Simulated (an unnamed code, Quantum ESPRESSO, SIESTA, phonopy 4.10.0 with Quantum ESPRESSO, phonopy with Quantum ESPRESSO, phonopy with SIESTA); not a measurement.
# W2CF2 (P-3m1): zone-centre modes from displaced atoms

Is this structure of W2CF2 (P-3m1) stable at the zone centre, and do the programs agree?

Program: Quantum ESPRESSO 7.5. Level of theory: DFT LDA, scalar-relativistic, plane waves, JTH PAW pseudopotentials (first level). Results are calculated unless marked as measured.

**1. The structure**

The cell holds 5 atoms: 1 C, 2 W and 2 F. Its edges and angles: a = 2.900 Å, b = 2.900 Å, c = 20.000 Å, α = 90.0°, β = 90.0°, γ = 120.0°. Vacuum lies along c.

As a file:

```cif
data_structure
_symmetry_space_group_name_H-M 'P 1'
_symmetry_Int_Tables_number 1
_cell_length_a 2.9000
_cell_length_b 2.9000
_cell_length_c 20.0000
_cell_angle_alpha 90.000
_cell_angle_beta 90.000
_cell_angle_gamma 120.000
_cell_volume 145.67
loop_
_atom_site_label
_atom_site_type_symbol
_atom_site_fract_x
_atom_site_fract_y
_atom_site_fract_z
_atom_site_occupancy
C1 C 0.00000 0.00000 0.50000 1
W2 W 0.33333 0.66667 0.56000 1
W3 W 0.66667 0.33333 0.44000 1
F4 F 0.66667 0.33333 0.61750 1
F5 F 0.33333 0.66667 0.38250 1
```

**2. A first look**

A cheap run with smearing and empty bands tells whether the crystal has a gap, which sets the smearing width and the k meshes later on.

This step: DFT LDA, scalar-relativistic, plane waves, PAW; PAW set soft_1 (unnamed code).

input.yaml reads:

```yaml
crystal:
  lattice:
    - [2.9, 0.0, 0.0]
    - [-1.45, 2.51147, 0.0]
    - [0.0, 0.0, 20.0]
  atoms:
    - { symbol: C, position: [0.0, 0.0, 0.5] }
    - { symbol: W, position: [0.333333, 0.666667, 0.56] }
    - { symbol: W, position: [0.666667, 0.333333, 0.44] }
    - { symbol: F, position: [0.666667, 0.333333, 0.6175] }
    - { symbol: F, position: [0.333333, 0.666667, 0.3825] }
kpoints:
  mp_grid: { grid: [9, 9, 1] }
hamiltonian:
  xc: lda
  pseudopotentials: { kind: paw, paw: { folder: soft_1 }, xc_functional: pbe }
scf:
  occupations: { method: gaussian, width: 0.1 }
output:
  forces: true
  stress: true
  eigenvalues: true
```

Run with:

```
> dft run input.yaml --threads 4 --pin off --max-ram 9216MiB --backend cpu --events-out ev --progress --plain --runs-dir out
```

Numbers of over 12 decimals in the logs are rounded to 6 here.

The program printed:

```text
Warning: the atoms were moved onto the symmetric positions of the space group found under crystal.symmetry.tolerance 1.0e-5 (fractional; no operation is sought that the atoms, as they stand in a round, miss by more than twice it, and no atom is moved by as much as it), and the run uses the moved positions. Before a round's move an operation carried an atom to 2.90e-6 Å from where it should land, the largest such dist [...]
Engine: dft, aarch64-unknown-linux-gnu
Pseudopotentials: kind: paw
Pseudopotential: C, paw, valence charge 4, recommended cutoff 420 eV (normal), soft_1/C.paw
Pseudopotential: W, paw, valence charge 14, recommended cutoff 420 eV (normal), soft_1/W.paw
Pseudopotential: F, paw, valence charge 7, recommended cutoff 420 eV (normal), soft_1/F.paw
Functional definition: SPW92
  exchange = slater_x
  correlation = pw_c
Crystal: 5 atoms, lattice volume = 145.665 Å³
Basis set: ecut = 420 eV, 2839 PW (Γ)
[...]
--- Forces (eV/Å), atoms counted from 1 ---
  atom   1  C      0.00000000     0.00000000     0.00000000
  atom   2  W     -0.00000000     0.00000000    -2.46419995
  atom   3  W      0.00000000    -0.00000000     2.46419995
  atom   4  F      0.00000000    -0.00000000     5.23467736
  atom   5  F     -0.00000000     0.00000000    -5.23467736
  max |Σ_I F_I| component: 1.78e-15 eV/Å
--- Stress (GPa, compression-positive) ---
       13.587850       0.000000       0.000000
        0.000000      13.587850       0.000000
        0.000000       0.000000      20.552625
  P = ⅓ Tr σ = 15.9094 GPa (159.094 kbar)
--- Band table (eV; the first three rows and the last of 12) ---
  k-point 0: bands = [... 19 lower, -0.1834, 2.1827, 2.4496, 2.4496, 4.9739, 4.9739, 5.0344, 5.5294, ... 1 higher]
  k-point 1: bands = [... 19 lower, -0.3727, 1.8590, 2.7505, 2.8580, 4.6627, 5.0433, 5.2038, 5.6421, ... 1 higher]
  k-point 2: bands = [... 19 lower, -0.5967, 0.8991, 3.7349, 3.8721, 4.4031, 5.3811, 5.7755, 6.1657, ... 1 higher]
  k-point 11: bands = [... 19 lower, -1.8175, 3.0488, 4.6461, 4.6461, 5.4590, 5.8617, 5.8617, 8.7811, ... 1 higher]
[key lines of the parts left out:]
SCF converged after 8 iterations
Free energy (F): -22087.701736 eV
Fermi energy:    4.974757 eV
```

It took 1.1 s on 4 threads of Arm Neoverse V2, shared host; peak memory 0.42 GiB; 3.6 s of CPU time.

Worked out from the results:

```
gap on the k-mesh : 0 eV
area per atom     : 1.457 Å²
```

No gap opens on this mesh, so smearing is kept.

**3. The level's own cell, Quantum ESPRESSO LDA**

A level has its own equilibrium cell, which is sought here; levels that aren't relaxed below take the first one's cell. Plane waves with JTH PAW potentials: the basis doesn't move with the atoms and converges with the cutoff.

This step: DFT LDA, scalar-relativistic, plane waves, JTH PAW pseudopotentials (Quantum ESPRESSO 7.5).

relax.py reads:

```python
import os
import numpy as np
from ase.io import read, write
from ase.calculators.espresso import Espresso, EspressoProfile
from ase.constraints import FixSymmetry
from ase.optimize import BFGS
from ase.filters import FrechetCellFilter

def calculator(label):
    return Espresso(profile=EspressoProfile(command='mpirun -n 4 pw.x -nk 4', pseudo_dir=os.path.abspath('pseudo')), directory=label,
                    pseudopotentials={'C': 'C.upf', 'W': 'W.upf', 'F': 'F.upf'}, kpts=(15, 15, 1),
                    input_data=dict(ecutwfc=68.0, ecutrho=340.0, occupations='smearing', smearing='fd', degauss=0.00735, conv_thr=1e-10,
                                    mixing_beta=0.7, electron_maxstep=200, tprnfor=True, tstress=True, disk_io='none'))

atoms = read('POSCAR')
atoms.set_constraint(FixSymmetry(atoms, symprec=1e-3))
atoms.calc = calculator('relax')
opt = BFGS(FrechetCellFilter(atoms, mask=[1, 1, 0, 0, 0, 1]), trajectory='relax.traj')
if not opt.run(fmax=0.002, steps=80):
    raise RuntimeError('relaxation not converged')
print('cell', atoms.cell.cellpar().round(4), 'volume per atom', round(atoms.get_volume() / len(atoms), 4))
```

POSCAR reads:

```
C  W  F 
 1.0000000000000000
     2.8999999999999999    0.0000000000000000    0.0000000000000000
    -1.4500000000000000    2.5114700000000001    0.0000000000000000
     0.0000000000000000    0.0000000000000000   20.0000000000000000
 C   W   F  
   1   2   2
Direct
  0.0000000000000000  0.0000000000000000  0.5000000000000000
  0.3333330000000000  0.6666669999999999  0.5600000000000001
  0.6666670000000001  0.3333330000000000  0.4400000000000001
  0.6666670000000001  0.3333330000000000  0.6175000000000002
  0.3333330000000000  0.6666669999999999  0.3825000000000001
```

Run with:

```
> python relax.py
```

The program printed:

```text
[banners, grids, parts of the stress and lines that vanish by symmetry left out]
[clock times left out]
Step          Energy          fmax
BFGS:    0   -22002.193297        5.262076
BFGS:    1   -22003.079033        3.298334
BFGS:    2   -22003.802814        1.585265
BFGS:    3   -22004.142655        0.580911
[...]
BFGS:   13   -22004.768816        0.002951
BFGS:   14   -22004.768820        0.000134
cell [  3.2494   3.2494  20.      90.      90.     120.    ] volume per atom 36.576
```

Hardware: 4 MPI ranks.

The steps of the relaxation:

| step | energy less that of the first step (eV) | largest force (eV/Å) | volume (Å³) |
| --- | --- | --- | --- |
| 1 | 0.0000 | 5.2621 | 145.67 |
| 2 | -0.8857 | 3.2983 | 147.77 |
| 3 | -1.6095 | 1.5853 | 151.34 |
| 4 | -1.9494 | 0.5809 | 155.23 |
| 5 | -1.9617 | 0.4544 | 156.05 |
| 6 | -1.9800 | 0.4883 | 156.72 |
| 7 | -2.2159 | 1.1177 | 167.15 |
| 8 | -2.3589 | 3.2875 | 179.15 |
| 9 | -2.4450 | 1.2505 | 175.43 |
| 10 | -2.5447 | 0.5101 | 178.93 |
| 11 | -2.5722 | 0.2302 | 182.83 |
| 12 | -2.5748 | 0.0487 | 182.52 |
| 13 | -2.5754 | 0.0136 | 182.74 |
| 14 | -2.5755 | 0.0030 | 182.87 |
| 15 | -2.5755 | 0.0001 | 182.88 |

| cell as run | before | after | change |
| --- | --- | --- | --- |
| a (Å) | 2.900 | 3.249 | +12.0 % |
| b (Å) | 2.900 | 3.249 | +12.0 % |

The atoms that moved most (Å, along periodic axes as changes of fractional coordinates times the final cell, across vacuum about the mean position):

| atom | dx | dy | dz | length |
| --- | --- | --- | --- | --- |
| W2 | 0.000 | 0.000 | -0.278 | 0.278 |
| W3 | 0.000 | 0.000 | 0.278 | 0.278 |
| F4 | 0.000 | 0.000 | -0.130 | 0.130 |
| F5 | 0.000 | 0.000 | 0.130 | 0.130 |

Final coordinates:

```
CELL_PARAMETERS angstrom
3.24940 0.00000 0.00000
-1.62470 2.81406 0.00000
0.00000 0.00000 20.00000
ATOMIC_POSITIONS crystal
C 0.00000 0.00000 0.50000
W 0.33333 0.66667 0.54611
W 0.66667 0.33333 0.45389
F 0.66667 0.33333 0.61100
F 0.33333 0.66667 0.38900
```

Worked out from the results:

| Item | Value |
| --- | --- |
| area per atom | 1.829 Å² |

The cutoff is raised for this step, since the stress converges more slowly than the forces and a low one would shrink the cell.

**4. Displaced cells, Quantum ESPRESSO LDA (own cell)**

At the zone centre all cells move alike, so single atoms of the unit cell are moved, by 0.02 Å along the few directions that symmetry leaves unlike.

forces.py reads:

```python
import os
import numpy as np
from ase.io import read, write
from ase.calculators.espresso import Espresso, EspressoProfile
from glob import glob

def calculator(label):
    return Espresso(profile=EspressoProfile(command='mpirun -n 4 pw.x -nk 4', pseudo_dir=os.path.abspath('pseudo')), directory=label,
                    pseudopotentials={'C': 'C.upf', 'W': 'W.upf', 'F': 'F.upf'}, kpts=(15, 15, 1),
                    input_data=dict(ecutwfc=50.0, ecutrho=250.0, occupations='smearing', smearing='fd', degauss=0.00735, conv_thr=1e-10,
                                    mixing_beta=0.7, electron_maxstep=200, tprnfor=True, tstress=False, disk_io='none'))

forces = []
for name in sorted(glob('POSCAR-*')):
    atoms = read(name, format='vasp')
    atoms.calc = calculator(name.replace('POSCAR', 'disp'))
    forces.append(atoms.get_forces())
    print(name, 'energy', round(atoms.get_potential_energy(), 6), 'eV  largest force', round(float(abs(forces[-1]).max()), 5), 'eV/A', flush=True)
np.save('forces.npy', np.array(forces))
```

POSCAR reads:

```
C  W  F 
 1.0000000000000000
     3.2493962753106787    0.0000000000000000    0.0000000000000000
    -1.6246981126553395    2.8140597358153379    0.0000000000000000
     0.0000000000000000    0.0000000000000000   20.0000000000000000
 C   W   F  
   1   2   2
Direct
  0.0000000000000000  0.0000000000000000  0.5000000000000000
  0.3333333333333333  0.6666666666666666  0.5461100000000000
  0.6666666666666666  0.3333333333333333  0.4538900000000000
  0.6666666666666666  0.3333333333333333  0.6110016000000000
  0.3333333333333333  0.6666666666666666  0.3889984000000000
```

displace.py reads:

```python
import phonopy
from phonopy.interface.calculator import read_crystal_structure, write_supercells_with_displacements

cell, info = read_crystal_structure('POSCAR', interface_mode='vasp')
ph = phonopy.Phonopy(cell, supercell_matrix=[1, 1, 1], primitive_matrix='P')
ph.generate_displacements(distance=0.02, is_diagonal=False)
write_supercells_with_displacements('vasp', ph.supercell, ph.supercells_with_displacements)
ph.save('phonopy_disp.yaml')
print(len(ph.supercells_with_displacements), 'displaced supercells of', len(ph.supercell), 'atoms')
```

Run with:

```
> python displace.py
> python forces.py
```

The program printed:

```text
[banners, grids, parts of the stress and lines that vanish by symmetry left out]
POSCAR-001 energy -22004.667609 eV  largest force 0.49292 eV/A
POSCAR-002 energy -22004.670844 eV  largest force 0.16918 eV/A
[...]
POSCAR-007 energy -22004.670957 eV  largest force 0.15933 eV/A
POSCAR-008 energy -22004.670859 eV  largest force 0.1664 eV/A
```

Hardware: 4 MPI ranks.

The largest force components lie between 0.036 and 0.67 eV/Å. The forces are taken at 50 Ry, well under the cutoff of the relaxation, so they carry a larger basis error.

**5. Force constants by phonopy, Quantum ESPRESSO LDA (own cell)**

Forces over shifts give the constants, symmetry fills in the rest, and the drift of the forces is removed so that the acoustic modes vanish at Γ.

phonons.py reads:

```python
import numpy as np
import phonopy

ph = phonopy.load('phonopy_disp.yaml', produce_fc=False, is_nac=False)
f = np.load('forces.npy')
ph.forces = f - f.mean(axis=1, keepdims=True)
ph.produce_force_constants()
ph.symmetrize_force_constants()
ph.run_qpoints([[0, 0, 0]])
print('THz', np.round(ph.qpoints.frequencies[0], 3))
ph.set_irreps([0, 0, 0], degeneracy_tolerance=0.05)
ph.show_irreps()
```

Run with:

```
> python phonons.py
```

The program printed:

```text
THz [-0.    -0.     0.     3.633  3.633  4.117  4.117  6.161  6.161  7.814
 10.641 10.783 13.355 22.724 22.724]

-------------------------------
  Irreducible representations
-------------------------------
q-point: [0. 0. 0.]
Point group: -3m
Point group at q-point: -3m

Original rotation matrices:

     1         2         3         4         5         6
 --------  --------  --------  --------  --------  --------
  1  0  0  -1  0  0   0 -1  0   0  1  0  -1  1  0   1 -1  0
  0  1  0   0 -1  0   1 -1  0  -1  1  0  -1  0  0   1  0  0
  0  0  1   0  0 -1   0  0  1   0  0 -1   0  0  1   0  0 -1

     7         8         9        10        11        12
 --------  --------  --------  --------  --------  --------
  0  1  0   0 -1  0   1 -1  0  -1  1  0  -1  0  0   1  0  0
  1  0  0  -1  0  0   0 -1  0   0  1  0  -1  1  0   1 -1  0
  0  0 -1   0  0  1   0  0 -1   0  0  1   0  0 -1   0  0  1

Transformation matrix:

 1.000  0.000  0.000
 0.000  1.000  0.000
 0.000  0.000  1.000

Rotation matrices after transformation matrix:

     E         i        C3        S6        C3        S6
 --------  --------  --------  --------  --------  --------
  1  0  0  -1  0  0   0 -1  0   0  1  0  -1  1  0   1 -1  0
  0  1  0   0 -1  0   1 -1  0  -1  1  0  -1  0  0   1  0  0
  0  0  1   0  0 -1   0  0  1   0  0 -1   0  0  1   0  0 -1

    C2'       sgd       C2'       sgd       C2'       sgd
 --------  --------  --------  --------  --------  --------
  0  1  0   0 -1  0   1 -1  0  -1  1  0  -1  0  0   1  0  0
  1  0  0  -1  0  0   0 -1  0   0  1  0  -1  1  0   1 -1  0
  0  0 -1   0  0  1   0  0 -1   0  0  1   0  0 -1   0  0  1

Character table:

  1 (  -0.000): Not found. Try adjusting tolerance value in IRREPS.
    ( 3,   0.0) ( 3, 180.0) ( 0,   0.0) ( 0,   0.0) ( 0,   0.0) ( 0,   0.0)
    ( 1, 180.0) ( 1,   0.0) ( 1, 180.0) ( 1,   0.0) ( 1, 180.0) ( 1,   0.0)

  4 (   3.633): Eg
    ( 2,   0.0) ( 2,   0.0) ( 1, 180.0) ( 1, 180.0) ( 1, 180.0) ( 1, 180.0)
    ( 0,   0.0) ( 0,   0.0) ( 0,   0.0) ( 0,   0.0) ( 0,   0.0) ( 0,   0.0)

  6 (   4.117): Eu
    ( 2,   0.0) ( 2, 180.0) ( 1, 180.0) ( 1,   0.0) ( 1, 180.0) ( 1,   0.0)
    ( 0,   0.0) ( 0,   0.0) ( 0,   0.0) ( 0,   0.0) ( 0,   0.0) ( 0,   0.0)

  8 (   6.161): Eg
    ( 2,   0.0) ( 2,   0.0) ( 1, 180.0) ( 1, 180.0) ( 1, 180.0) ( 1, 180.0)
    ( 0,   0.0) ( 0,   0.0) ( 0,   0.0) ( 0,   0.0) ( 0,   0.0) ( 0,   0.0)

 10 (   7.814): A1g
    ( 1,   0.0) ( 1,   0.0) ( 1,   0.0) ( 1,   0.0) ( 1,   0.0) ( 1,   0.0)
    ( 1,   0.0) ( 1,   0.0) ( 1,   0.0) ( 1,   0.0) ( 1,   0.0) ( 1,   0.0)

 11 (  10.641): A2u
    ( 1,   0.0) ( 1, 180.0) ( 1,   0.0) ( 1, 180.0) ( 1,   0.0) ( 1, 180.0)
    ( 1, 180.0) ( 1,   0.0) ( 1, 180.0) ( 1,   0.0) ( 1, 180.0) ( 1,   0.0)

 12 (  10.783): A1g
    ( 1,   0.0) ( 1,   0.0) ( 1,   0.0) ( 1,   0.0) ( 1,   0.0) ( 1,   0.0)
    ( 1,   0.0) ( 1,   0.0) ( 1,   0.0) ( 1,   0.0) ( 1,   0.0) ( 1,   0.0)

 13 (  13.355): A2u
    ( 1,   0.0) ( 1, 180.0) ( 1,   0.0) ( 1, 180.0) ( 1,   0.0) ( 1, 180.0)
    ( 1, 180.0) ( 1,   0.0) ( 1, 180.0) ( 1,   0.0) ( 1, 180.0) ( 1,   0.0)

 14 (  22.724): Eu
    ( 2,   0.0) ( 2, 180.0) ( 1, 180.0) ( 1,   0.0) ( 1, 180.0) ( 1,   0.0)
    ( 0,   0.0) ( 0,   0.0) ( 0,   0.0) ( 0,   0.0) ( 0,   0.0) ( 0,   0.0)
```

Worked out from the results:

```yaml
highest_optical_zone_centre_mode_no_lo_to_term: 758.0 cm⁻¹
lowest_optical_zone_centre_mode: 121.2 cm⁻¹
```

No LO-TO term; unit eigenvectors of the mass-weighted matrix. Modes at Γ, with each element's share of the kinetic energy:

| mode | frequency (cm⁻¹) | C % | W % | F % |
| --- | --- | --- | --- | --- |
| 1 | 0.0 | 3 | 88 | 9 |
| 2 | 0.0 | 3 | 88 | 9 |
| 3 | 0.0 | 3 | 88 | 9 |
| 4 | 121.2 | 0 | 62 | 38 |
| 5 | 121.2 | 0 | 62 | 38 |
| 6 | 137.3 | 0 | 9 | 91 |
| 7 | 137.3 | 0 | 9 | 91 |
| 8 | 205.5 | 0 | 38 | 62 |
| 9 | 205.5 | 0 | 38 | 62 |
| 10 | 260.6 | 0 | 78 | 22 |
| 11 | 354.9 | 2 | 11 | 87 |
| 12 | 359.7 | 0 | 22 | 78 |
| 13 | 445.5 | 95 | 1 | 4 |
| 14 | 758.0 | 97 | 3 | 0 |
| 15 | 758.0 | 97 | 3 | 0 |

Displacements in mode 4 (121.2 cm⁻¹), the largest set to 1:
```
C1   0.00  0.00  0.00
W2   0.41  0.08  0.00
W3  -0.41 -0.08  0.00
F4   1.00  0.20  0.00
F5  -1.00 -0.20  0.00
```

Displacements in mode 6 (137.3 cm⁻¹), the largest set to 1:
```
C1   0.00  0.02  0.00
W2   0.00 -0.10  0.00
W3   0.00 -0.10  0.00
F4  -0.01  1.00  0.00
F5  -0.01  1.00  0.00
```

The lowest optical mode at Γ lies at 121 cm⁻¹.

**6. The level's own cell, SIESTA LDA TZP**

A level has its own equilibrium cell, which is sought here; levels that aren't relaxed below take the first one's cell. Strictly confined atomic orbitals (TZP) keep the basis small; forces then carry an error of the basis and a ripple from the real-space grid.

This step: DFT LDA, numerical atomic orbitals (TZP), PseudoDojo norm-conserving pseudopotentials converted to PSML (SIESTA 5.4.2).

relax.py reads:

```python
import os
import numpy as np
from ase.io import read, write
from ase.units import Rydberg
from ase.calculators.siesta import Siesta
from ase.calculators.siesta.parameters import Species
from ase.constraints import FixSymmetry
from ase.optimize import BFGS
from ase.filters import FrechetCellFilter

def calculator(label):
    return Siesta(label='siesta', directory=label, command='mpirun -n 4 siesta < PREFIX.fdf > PREFIX.out', xc='PW92', basis_set='TZP',
                  energy_shift=0.01 * Rydberg, mesh_cutoff=800 * Rydberg, spin='non-polarized', pseudo_path=os.path.abspath('pseudo'), symlink_pseudos=True,
                  species=[Species(symbol=e, basis_set='TZP', pseudopotential=e + '.psml') for e in ['C', 'W', 'F']],
                  fdf_arguments={'kgrid.MonkhorstPack': ['12 0 0 0.0', '0 12 0 0.0', '0 0 1 0.0'], 'SCF.DM.Tolerance': 1e-6, 'MaxSCFIterations': 200, 'SCF.MustConverge': True,
                                 'ElectronicTemperature': '0.1 eV', 'SCF.Mixer.Weight': 0.2, 'SCF.Mixer.History': 8, 'Diag.ParallelOverK': True,
                                 'Grid.CellSampling': ['0.5 0.5 0.0', '0.5 0.0 0.5', '0.0 0.5 0.5']})

atoms = read('POSCAR')
atoms.set_constraint(FixSymmetry(atoms, symprec=1e-3))
atoms.calc = calculator('relax')
opt = BFGS(FrechetCellFilter(atoms, mask=[1, 1, 0, 0, 0, 1]), trajectory='relax.traj')
if not opt.run(fmax=0.002, steps=80):
    raise RuntimeError('relaxation not converged')
print('cell', atoms.cell.cellpar().round(4), 'volume per atom', round(atoms.get_volume() / len(atoms), 4))
```

POSCAR is that of step 4.

Run with:

```
> python relax.py
```

The program printed:

```text
[clock times left out]
Step          Energy          fmax
BFGS:    0    -5630.124170        0.790656
BFGS:    1    -5630.135532        0.128158
BFGS:    2    -5630.136297        0.090708
BFGS:    3    -5630.136709        0.067567
BFGS:    4    -5630.137148        0.064714
BFGS:    5    -5630.137260        0.026395
[...]
BFGS:    9    -5630.137405        0.013867
BFGS:   10    -5630.137408        0.002497
BFGS:   11    -5630.137408        0.000172
cell [  3.25   3.25  20.    90.    90.   120.  ] volume per atom 36.5897
```

Relaxation path:

| step | energy less that of the first step (eV) | largest force (eV/Å) | volume (Å³) |
| --- | --- | --- | --- |
| 1 | 0.0000 | 0.7907 | 182.88 |
| 2 | -0.0114 | 0.1282 | 182.89 |
| 3 | -0.0121 | 0.0907 | 182.84 |
| 4 | -0.0125 | 0.0676 | 182.77 |
| 5 | -0.0130 | 0.0647 | 182.66 |
| 6 | -0.0131 | 0.0246 | 182.64 |
| 7 | -0.0131 | 0.0050 | 182.68 |
| 8 | -0.0132 | 0.0219 | 182.75 |
| 9 | -0.0132 | 0.0270 | 182.86 |
| 10 | -0.0132 | 0.0139 | 182.94 |
| 11 | -0.0132 | 0.0026 | 182.95 |
| 12 | -0.0132 | 0.0007 | 182.95 |

| cell as run | before | after | change |
| --- | --- | --- | --- |
| a (Å) | 3.249 | 3.250 | +0.0 % |
| b (Å) | 3.249 | 3.250 | +0.0 % |

The atoms that moved most (Å, along periodic axes as changes of fractional coordinates times the final cell, across vacuum about the mean position):

| atom | dx | dy | dz | length |
| --- | --- | --- | --- | --- |
| F4 | 0.000 | 0.000 | -0.018 | 0.018 |
| F5 | 0.000 | 0.000 | 0.018 | 0.018 |
| W3 | 0.000 | 0.000 | -0.012 | 0.012 |
| W2 | 0.000 | 0.000 | 0.012 | 0.012 |

Final coordinates:

```cif
data_structure
_symmetry_space_group_name_H-M 'P 1'
_symmetry_Int_Tables_number 1
_cell_length_a 3.2500
_cell_length_b 3.2500
_cell_length_c 20.0000
_cell_angle_alpha 90.000
_cell_angle_beta 90.000
_cell_angle_gamma 120.000
_cell_volume 182.95
loop_
_atom_site_label
_atom_site_type_symbol
_atom_site_fract_x
_atom_site_fract_y
_atom_site_fract_z
_atom_site_occupancy
C1 C 0.00000 0.00000 0.50000 1
W2 W 0.33333 0.66667 0.54669 1
W3 W 0.66667 0.33333 0.45331 1
F4 F 0.66667 0.33333 0.61011 1
F5 F 0.33333 0.66667 0.38989 1
```

The free energy falls by 2.6 meV an atom, and the optimiser's largest gradient, the cell's included, ends at 1.7e-4 eV/Å.

(Continued in part 2 of 2.)

[Host names and launcher messages were left out of these logs when they were recorded.]

[Logs are printed without paths, hosts, clocks, repeated set-up lines and the standing remarks that a program may print on its own settings, such as how far it seeks lower states.]

[Hosts, paths, dates, database ids (printed as entryN), source tags and the programs' standing remarks are cut or masked in the printed files.]
